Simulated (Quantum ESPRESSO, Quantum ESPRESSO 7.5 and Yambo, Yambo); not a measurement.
# HfS2 (1T monolayer): G0W0 with Yambo, start to end

Wanted: ground state, empty states, screening and self-energy for HfS2 (1T monolayer).

Program: Quantum ESPRESSO 7.5 and Yambo 5.3.0. Level of theory: PBE and many-body steps on it, plane waves. Results are calculated unless marked as measured.

## (1) Set-up

The cell holds 3 atoms: 1 Hf and 2 S. Cell: a = 4.079 Å, b = 4.079 Å, c = 16.000 Å, α = 90.0°, β = 90.0°, γ = 120.0°. It derives from  ([{'formula': 'HfS2', 'spacegroup': 164, 'source': 'prototype of the bulk crystal'}]). Vacuum lies along c.

The start is a generated structure, not a measured one. Spin-orbit coupling is left out unless a step names it.

## (2) Relaxation

This step: Quantum ESPRESSO 7.5; DFT, PBE, plane waves, norm-conserving pseudopotentials.

Gaps follow bond lengths, so the structure is brought to rest first.

File pw.in:

```
&control
  calculation = 'vc-relax'
  prefix = 'x'
  outdir = 'o'
  pseudo_dir = 'pseudo'
  forc_conv_thr = 4e-4
  nstep = 60
/
&system
  ibrav = 0
  nat = 3
  ntyp = 2
  ecutwfc = 66.69999999999999
  nbnd = 17
  force_symmorphic = .true.
  occupations = 'smearing'
  smearing = 'fd'
  degauss = 0.002
/
&electrons
  conv_thr = 1e-9
  electron_maxstep = 80
  mixing_beta = 0.5
/
&ions
/
&cell
  press_conv_thr = 0.3
  cell_dofree = '2Dxy'
/
ATOMIC_SPECIES
  Hf 178.49 Hf.upf
  S 32.06 S.upf
CELL_PARAMETERS angstrom
  4.0792851200 -0.0000000000 0.0000000000
  -2.0396425600 3.5327645432 0.0000000000
  0.0000000000 0.0000000000 16.0000000000
ATOMIC_POSITIONS crystal
  Hf 0.0000000000 0.0000000000 0.5000000000
  S 0.3333333333 0.6666666667 0.6035980419
  S 0.6666666667 0.3333333333 0.3964019581
K_POINTS automatic
  6 6 1 0 0 0
```

Run with:

```
$ OMP_NUM_THREADS=1 mpirun -n 8 pw.x -nk 8 -in pw.in > pw.out
```

What it wrote:

```text
Program PWSCF v.7.5 starts

     This program is part of the open-source Quantum ESPRESSO suite
     for quantum simulation of materials; please cite
         "P. Giannozzi et al., J. Phys.:Condens. Matter 21 395502 (2009);
         "P. Giannozzi et al., J. Phys.:Condens. Matter 29 465901 (2017);
         "P. Giannozzi et al., J. Chem. Phys. 152 154105 (2020);
     in publications or presentations arising from this work. More details at
     Message from routine setup:
     using ibrav=0 with symmetry is DISCOURAGED, use correct ibrav instead

     Message from routine divide_et_impera:
     suboptimal parallelization: some nodes have no k-points

     G-vector sticks info

     bravais-lattice index     =            0
     lattice parameter (alat)  =       7.7087  a.u.
     unit-cell volume          =    1556.0206 (a.u.)^3
     number of atoms/cell      =            3
     number of atomic types    =            2
     number of electrons       =        24.00
     number of Kohn-Sham states=           17
     kinetic-energy cutoff     =      66.7000  Ry
     charge density cutoff     =     266.8000  Ry
     scf convergence threshold =      1.0E-09
     mixing beta               =       0.5000
     number of iterations used =            8  plain     mixing
     energy convergence thresh.=      1.0E-04
     force convergence thresh. =      4.0E-04
     press convergence thresh. =      3.0E-01
     Exchange-correlation= PBE
                           (   1   4   3   4   0   0   0)
     nstep                     =           60

     celldm(1)=   7.708732  celldm(2)=   0.000000  celldm(3)=   0.000000
     celldm(4)=   0.000000  celldm(5)=   0.000000  celldm(6)=   0.000000

     crystal axes: (cart. coord. in units of alat)
               a(1) = (   1.000000  -0.000000   0.000000 )
               a(2) = (  -0.500000   0.866025   0.000000 )
               a(3) = (   0.000000   0.000000   3.922256 )

     reciprocal axes: (cart. coord. in units 2 pi/alat)
               b(1) = (  1.000000  0.577350 -0.000000 )
               b(2) = (  0.000000  1.154701 -0.000000 )
               b(3) = ( -0.000000 -0.000000  0.254955 )
     Pseudo is Norm-conserving + core correction, Zval = 12.0
     Generated using ONCVPSP code by D. R. Hamann
     Using radial grid of 1656 points,  8 beta functions with:
     Pseudo is Norm-conserving + core correction, Zval =  6.0
     Generated using ONCVPSP code by D. R. Hamann
     Using radial grid of 1146 points,  6 beta functions with:
     Hf               12.00   178.49000     Hf( 1.00)
     S                 6.00    32.06000     S ( 1.00)

     12 Sym. Ops., with inversion, found

   Cartesian axes

     site n.     atom                  positions (alat units)
[...]
12 Sym. Ops., with inversion, found

   Cartesian axes

     site n.     atom                  positions (alat units)
         1        Hf     tau(   1) = (  -0.0000000   0.0000000   1.9611279  )
         2        S      tau(   2) = (  -0.0000000   0.5171312   2.3148515  )
         3        S      tau(   3) = (   0.4478488   0.2585656   1.6074043  )

     number of k points=     7  Fermi-Dirac smearing, width (Ry)=  0.0020
                       cart. coord. in units 2pi/alat
[...]
k(    6) = (   0.1860747   0.5371515   0.0000000), wk =   0.6666667
        k(    7) = (   0.3721495   0.6445818   0.0000000), wk =   0.1111111

     Dense  grid:    91771 G-vectors     FFT dimensions: (  36,  36, 160)

     Initial potential from superposition of free atoms

     starting charge      23.9981, renormalised to      24.0000
     Starting wfcs are   18 randomized atomic wfcs

     per-process dynamical memory:    85.7 Mb

     Self-consistent Calculation

[...]
total energy              =    -157.32145830 Ry
[...]
iteration # 14     ecut=    66.70 Ry     beta= 0.50

     total energy              =    -157.32145830 Ry
     estimated scf accuracy    <          1.4E-11 Ry

     iteration # 15     ecut=    66.70 Ry     beta= 0.50

     End of self-consistent calculation

[...]
k = 0.0000 0.2149 0.0000 ( 11453 PWs)   bands (ev):

[...]
4.1269

          k = 0.0000 0.4297 0.0000 ( 11474 PWs)   bands (ev):

   -63.5135 -32.1753 -32.1199 -32.0713 -13.3368 -12.8864  -5.4441  -4.6487
    -3.9347  -3.8194  -2.5345  -2.3219   0.0028   2.2258   2.4766   4.1949
     4.4225

          k =-0.0000-0.6446 0.0000 ( 11496 PWs)   bands (ev):

     [... further k-points ...]

     the Fermi energy is    -0.8439 ev

!    total energy              =    -157.32145830 Ry
     estimated scf accuracy    <          1.5E-13 Ry
     smearing contrib. (-TS)   =      -0.00000000 Ry
     internal energy E=F+TS    =    -157.32145830 Ry

     The total energy is F=E-TS. E is the sum of the following terms:
     one-electron contribution =    -523.39884845 Ry
     hartree contribution      =     261.53729647 Ry
     xc contribution           =     -41.21357179 Ry
     ewald contribution        =     145.75366546 Ry

     convergence has been achieved in  15 iterations

     Forces acting on atoms (cartesian axes, Ry/au):

[...]
atom    2 type  2   force =    -0.00000000    0.00000000    0.00000493
     atom    3 type  2   force =     0.00000000   -0.00000000   -0.00000493

     Total force =     0.000007     Total SCF correction =     0.000001
     SCF correction compared to forces is large: reduce conv_thr to get better values

     Computing stress (Cartesian axis) and pressure

          total   stress  (Ry/bohr**3)                   (kbar)     P=       -0.01
[...]
0.00000000  -0.00000010  -0.00000000            0.00       -0.02       -0.00
   0.00000000   0.00000000  -0.00000010            0.00        0.00       -0.01

     XML data file, charge density, pseudopotentials, collected wavefunctions

=------------------------------------------------------------------------------=
   JOB DONE.
=------------------------------------------------------------------------------=
```

The job ended after 99 s (8 MPI ranks of Arm Neoverse V1, shared host; peak memory 1.2 GiB).

Step by step:

```csv
step,energy less that of the first step (eV),largest force (eV/Å),volume (Å³)
1,0.0000,2.7690,230.58
2,-0.5259,2.4142,225.15
3,-1.0432,1.9334,218.92
4,-1.6407,0.9862,209.00
5,-1.8788,0.8837,194.42
6,-1.9137,0.2949,197.33
7,-1.9255,0.2690,196.32
8,-1.9373,0.2438,195.22
9,-1.9527,0.2078,193.57
10,-1.9712,0.1513,191.12
11,-1.9879,0.0619,187.46
12,-1.9913,0.0061,184.81
13,-1.9913,0.0002,184.99
14,-1.9909,0.0001,184.99
```

```csv
cell as run,before,after,change
a (Å),4.079,3.654,-10.4 %
b (Å),4.079,3.654,-10.4 %
```

The atoms that moved most (Å, along periodic axes as changes of fractional coordinates times the final cell, across vacuum about the mean position):

```csv
atom,dx,dy,dz,length
S3,0.000,0.000,0.215,0.215
S2,0.000,0.000,-0.215,0.215
```

Final coordinates:

```cif
data_structure
_symmetry_space_group_name_H-M 'P 1'
_symmetry_Int_Tables_number 1
_cell_length_a 3.6538
_cell_length_b 3.6538
_cell_length_c 16.0000
_cell_angle_alpha 90.000
_cell_angle_beta 90.000
_cell_angle_gamma 120.000
_cell_volume 184.99
loop_
_atom_site_label
_atom_site_type_symbol
_atom_site_fract_x
_atom_site_fract_y
_atom_site_fract_z
_atom_site_occupancy
Hf1 Hf 0.00000 0.00000 0.50000 1
S2 S 0.33333 0.66667 0.59018 1
S3 S 0.66667 0.33333 0.40982 1
```

## (3) Ground state

The ground-state density comes first.

File pw.in:

```
&control
  calculation = 'scf'
  prefix = 'x'
  outdir = 'o'
  pseudo_dir = 'pseudo'
  tprnfor = .true.
  tstress = .true.
/
&system
  ibrav = 0
  nat = 3
  ntyp = 2
  ecutwfc = 50.0
  nbnd = 17
  force_symmorphic = .true.
/
&electrons
  conv_thr = 1e-10
  electron_maxstep = 80
  mixing_beta = 0.5
/
ATOMIC_SPECIES
  Hf 178.49 Hf.upf
  S 32.06 S.upf
CELL_PARAMETERS angstrom
  3.6538054901 -0.0000000000 0.0000000000
  -1.8269027450 3.1642883749 0.0000000000
  0.0000000000 0.0000000000 16.0000000000
ATOMIC_POSITIONS crystal
  Hf 0.0000000000 0.0000000000 0.5000000000
  S 0.3333333333 0.6666666667 0.5901837155
  S 0.6666666667 0.3333333333 0.4098162845
K_POINTS automatic
  9 9 1 0 0 0
```

What it wrote:

```text
[banner, memory and clock lines left out]
Program PWSCF v.7.5 starts

     Message from routine setup:
     using ibrav=0 with symmetry is DISCOURAGED, use correct ibrav instead

     G-vector sticks info

     bravais-lattice index     =            0
     lattice parameter (alat)  =       6.9047  a.u.
     unit-cell volume          =    1248.3549 (a.u.)^3
     number of atoms/cell      =            3
     number of atomic types    =            2
     number of electrons       =        24.00
     number of Kohn-Sham states=           17
     kinetic-energy cutoff     =      50.0000  Ry
     charge density cutoff     =     200.0000  Ry
     scf convergence threshold =      1.0E-10
     mixing beta               =       0.5000
     number of iterations used =            8  plain     mixing
     Exchange-correlation= PBE
                           (   1   4   3   4   0   0   0)

     celldm(1)=   6.904692  celldm(2)=   0.000000  celldm(3)=   0.000000
     celldm(4)=   0.000000  celldm(5)=   0.000000  celldm(6)=   0.000000

     crystal axes: (cart. coord. in units of alat)
               a(1) = (   1.000000  -0.000000   0.000000 )
               a(2) = (  -0.500000   0.866025   0.000000 )
               a(3) = (   0.000000   0.000000   4.378996 )

     reciprocal axes: (cart. coord. in units 2 pi/alat)
               b(1) = (  1.000000  0.577350 -0.000000 )
               b(2) = (  0.000000  1.154701 -0.000000 )
               b(3) = ( -0.000000 -0.000000  0.228363 )
     Pseudo is Norm-conserving + core correction, Zval = 12.0
     Generated using ONCVPSP code by D. R. Hamann
     Using radial grid of 1656 points,  8 beta functions with:
     Pseudo is Norm-conserving + core correction, Zval =  6.0
     Generated using ONCVPSP code by D. R. Hamann
     Using radial grid of 1146 points,  6 beta functions with:
     Hf               12.00   178.49000     Hf( 1.00)
     S                 6.00    32.06000     S ( 1.00)

     12 Sym. Ops., with inversion, found

   Cartesian axes

     site n.     atom                  positions (alat units)
         1        Hf     tau(   1) = (   0.0000000   0.0000000   2.1894981  )
         2        S      tau(   2) = (  -0.0000000   0.5773503   2.5844122  )
         3        S      tau(   3) = (   0.5000000   0.2886751   1.7945839  )

     number of k points=    12
                       cart. coord. in units 2pi/alat
        k(    1) = (   0.0000000   0.0000000   0.0000000), wk =   0.0246914
        k(    2) = (   0.0000000   0.1283001   0.0000000), wk =   0.1481481
        k(    3) = (   0.0000000   0.2566001   0.0000000), wk =   0.1481481
        k(    4) = (   0.0000000   0.3849002   0.0000000), wk =   0.1481481
        k(    5) = (   0.0000000   0.5132002   0.0000000), wk =   0.1481481
        k(    6) = (   0.1111111   0.1924501   0.0000000), wk =   0.1481481
        k(    7) = (   0.1111111   0.3207501   0.0000000), wk =   0.2962963
        k(    8) = (   0.1111111   0.4490502   0.0000000), wk =   0.2962963
        k(    9) = (   0.1111111   0.5773503   0.0000000), wk =   0.1481481
        k(   10) = (   0.2222222   0.3849002   0.0000000), wk =   0.1481481
        k(   11) = (   0.2222222   0.5132002   0.0000000), wk =   0.2962963
        k(   12) = (   0.3333333   0.5773503   0.0000000), wk =   0.0493827

     Dense  grid:    59669 G-vectors     FFT dimensions: (  32,  32, 144)

     Initial potential from superposition of free atoms

     starting charge      23.9981, renormalised to      24.0000
     Starting wfcs are   18 randomized atomic wfcs

     per-process dynamical memory:    46.2 Mb

     Self-consistent Calculation

     iteration #  1     ecut=    50.00 Ry     beta= 0.50

     Threshold (ethr) on eigenvalues was too large:
     Diagonalizing with lowered threshold

     total energy              =    -157.25732173 Ry
     estimated scf accuracy    <       0.22941860 Ry

     iteration #  2     ecut=    50.00 Ry     beta= 0.50

     total energy              =    -157.29607545 Ry
     estimated scf accuracy    <       0.09989221 Ry

     iteration #  3     ecut=    50.00 Ry     beta= 0.50

     total energy              =    -157.32027140 Ry
     estimated scf accuracy    <       0.01071945 Ry

     iteration #  4     ecut=    50.00 Ry     beta= 0.50

     total energy              =    -157.32143542 Ry
     estimated scf accuracy    <       0.00099606 Ry

     iteration #  5     ecut=    50.00 Ry     beta= 0.50

     total energy              =    -157.32156635 Ry
     estimated scf accuracy    <       0.00019409 Ry

     iteration #  6     ecut=    50.00 Ry     beta= 0.50

     total energy              =    -157.32161889 Ry
     estimated scf accuracy    <       0.00001429 Ry

     iteration #  7     ecut=    50.00 Ry     beta= 0.50

     total energy              =    -157.32162011 Ry
     estimated scf accuracy    <       0.00000156 Ry

     iteration #  8     ecut=    50.00 Ry     beta= 0.50

     total energy              =    -157.32162077 Ry
     estimated scf accuracy    <       0.00000040 Ry

     iteration #  9     ecut=    50.00 Ry     beta= 0.50

     total energy              =    -157.32162082 Ry
     estimated scf accuracy    <       0.00000002 Ry

     iteration # 10     ecut=    50.00 Ry     beta= 0.50

     total energy              =    -157.32162083 Ry
     estimated scf accuracy    <          1.6E-10 Ry

     iteration # 11     ecut=    50.00 Ry     beta= 0.50

     End of self-consistent calculation

          k = 0.0000 0.0000 0.0000 (  7467 PWs)   bands (ev):

   -63.5103 -32.1374 -32.0342 -32.0342 -14.2600 -12.8743  -5.4754  -4.0997
    -4.0997  -2.3280  -1.5118  -1.5118   0.5912   0.5912   1.3455   3.8131
     4.2238

          k = 0.0000 0.1283 0.0000 (  7463 PWs)   bands (ev):

   -63.5096 -32.1334 -32.0554 -32.0390 -14.1228 -12.8855  -5.3257  -4.3641
    -4.0283  -2.3163  -2.0739  -1.8235   0.5925   0.9924   1.6125   3.5995
     4.1536

          k = 0.0000 0.2566 0.0000 (  7445 PWs)   bands (ev):

   -63.5079 -32.1235 -32.1082 -32.0510 -13.7588 -12.9094  -5.0237  -4.6862
    -3.8821  -3.5951  -2.2979  -1.9364   0.3066   1.6863   2.0972   3.4276
     4.1624

          k = 0.0000 0.3849 0.0000 (  7434 PWs)   bands (ev):

     [... further k-points ...]

     highest occupied, lowest unoccupied level (ev):    -1.5118   -0.1464

!    total energy              =    -157.32162083 Ry
     estimated scf accuracy    <          3.6E-11 Ry

     The total energy is the sum of the following terms:
     one-electron contribution =    -523.40074776 Ry
     hartree contribution      =     261.53812010 Ry
     xc contribution           =     -41.21265863 Ry
     ewald contribution        =     145.75366546 Ry

     convergence has been achieved in  11 iterations

     Forces acting on atoms (cartesian axes, Ry/au):

     atom    1 type  1   force =     0.00000000   -0.00000000    0.00000000
     atom    2 type  2   force =     0.00000000   -0.00000000    0.00031010
     atom    3 type  2   force =    -0.00000000    0.00000000   -0.00031010

     Total force =     0.000439     Total SCF correction =     0.000008

     Computing stress (Cartesian axis) and pressure

          total   stress  (Ry/bohr**3)                   (kbar)     P=       -0.97
  -0.00000800   0.00000000   0.00000000           -1.18        0.00        0.00
   0.00000000  -0.00000800   0.00000000            0.00       -1.18        0.00
   0.00000000   0.00000000  -0.00000368            0.00        0.00       -0.54

     XML data file, charge density, pseudopotentials, collected wavefunctions
```

Run time: 6.7 s. Hardware: 8 MPI ranks; peak memory 0.65 GiB.

This step gave:

```yaml
total_energy: -2140.4697 eV
gap: 1.365 eV
k_of_the_valence_top: 0, 0, 0
k_of_the_conduction_bottom: 0, 0.4444, 0
least_direct_gap: 2.103 eV
pressure: -0.097 GPa
```

The gap is indirect, with the least direct gap 0.74 eV higher.

(Part 1 of 3 ends here.)

[Paths, hosts, dates, memory and timing lines, banners, echoed tables and standing remarks are left out of the program output.]

[Logs are printed without paths, hosts, clocks, repeated set-up lines and the standing remarks that a program may print on its own settings, such as how far it seeks lower states.]

[Runs of the session that timed out or met a known fault of the program may be left out.]

[Hosts, paths, dates, database ids (printed as entryN), source tags and the programs' standing remarks are cut or masked in the printed files.]
